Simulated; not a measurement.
Computed results, one entry a study.

```json
{"subject": "(PbSe)2(SnTe)2 [001] superlattice, started as rocksalt type: from the cell to its phonons", "lattice_ang": [[3.0997, 3.0997, 0.0], [-3.0997, 3.0997, 0.0], [0.0, 0.0, 12.3783]], "atoms": [["Pb", 1.0, 0.0, 0.0047], ["Pb", 0.5, 0.5, 0.2453], ["Se", 0.5, 0.5, 0.9967], ["Se", 1.0, 0.0, 0.2533], ["Sn", 0.0, 1.0, 0.4902], ["Sn", 0.5, 0.5, 0.7598], ["Te", 0.5, 0.5, 0.5023], ["Te", 0.0, 1.0, 0.7477]], "method": "DFT PBEsol, scalar-relativistic, plane waves, PAW", "program": "unnamed code", "settings_of_one_run": "cutoff 420 eV, 8×8×4 k-mesh, Gaussian occupations, smearing width 0.01 eV", "cost": "1 run, 2 min in all on 8 threads of Intel Xeon 6975P-C (Granite Rapids), shared host (the runs of this entry)", "notes": "The structure was built from a prototype and need not be the compound’s stable phase. Spin-orbit coupling is left out, which can matter for the heavy elements here. The starting cell was built on a prototype and not taken from a measurement, so the phase need not exist. These are harmonic frequencies at zero temperature: anharmonic shifts, linewidths and thermal expansion are left out.", "results": {"space_group_within_0p01_a": "P4/nmm", "volume_per_atom": "29.7 Å³", "gap_on_the_k_mesh": "0.213 eV", "highest_optical_mode_at_the_zone_centre_no_lo_to_term": "119 cm⁻¹", "lowest_optical_zone_centre_mode": "20.9 cm⁻¹", "imaginary_modes_at_gamma_the_only_wavevector_solved": "none"}}
```

[Logs are printed without paths, hosts, clocks, repeated set-up lines and the standing remarks that a program may print on its own settings, such as how far it seeks lower states.]

[Hosts, paths, dates, database ids (printed as entryN), source tags and the programs' standing remarks are cut or masked in the printed files.]
